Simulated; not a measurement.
Records of electronic-structure calculations.

```json
{"subject": "A hypothetical structure for Sc2Ag3", "lattice_ang": [[4.5687, -0.0, 0.0], [-2.2844, 3.9567, -0.0], [0.0, -0.0, 5.7707]], "atoms": [["Ag", 0.0, 0.0, 0.0], ["Ag", 0.3333, 0.6667, 0.1766], ["Ag", 0.6667, 0.3333, 0.8234], ["Sc", 0.3333, 0.6667, 0.6817], ["Sc", 0.6667, 0.3333, 0.3183]], "method": "DFT, PBEsol, plane-wave PAW, files of the set soft_1, scalar-relativistic, no spin, cell and ions relaxed at zero pressure; PAW set soft_1 (and 1 further level or step)", "program": "unnamed code", "settings_of_one_run": "cutoff 420 eV, 7×7×5 k-mesh, Fermi-Dirac occupations, smearing width 0.05 eV, PAW set soft 1", "cost": "2 runs, 24 s in all on 4 threads of Arm Neoverse V1, shared host (the runs of this entry)", "notes": "Bands cross the Fermi level, so it is a metal or semimetal at this level. The electron count is odd, which forces that without spin polarisation or a larger cell. The runs have no spin, and magnetism wasn’t tested.", "results": {"space_group_relaxed": "P-3m1", "conventional_cell": "a = 4.569, b = 4.569, c = 5.771 Å; α = 90.0°, β = 90.0°, γ = 120.0°", "volume_per_atom": "20.86 Å³ (guess 20.85)"}}
```

[Logs are printed without paths, hosts, clocks, repeated set-up lines and the standing remarks that a program may print on its own settings, such as how far it seeks lower states.]

[Hosts, paths, dates, database ids (printed as entryN), source tags and the programs' standing remarks are cut or masked in the printed files.]
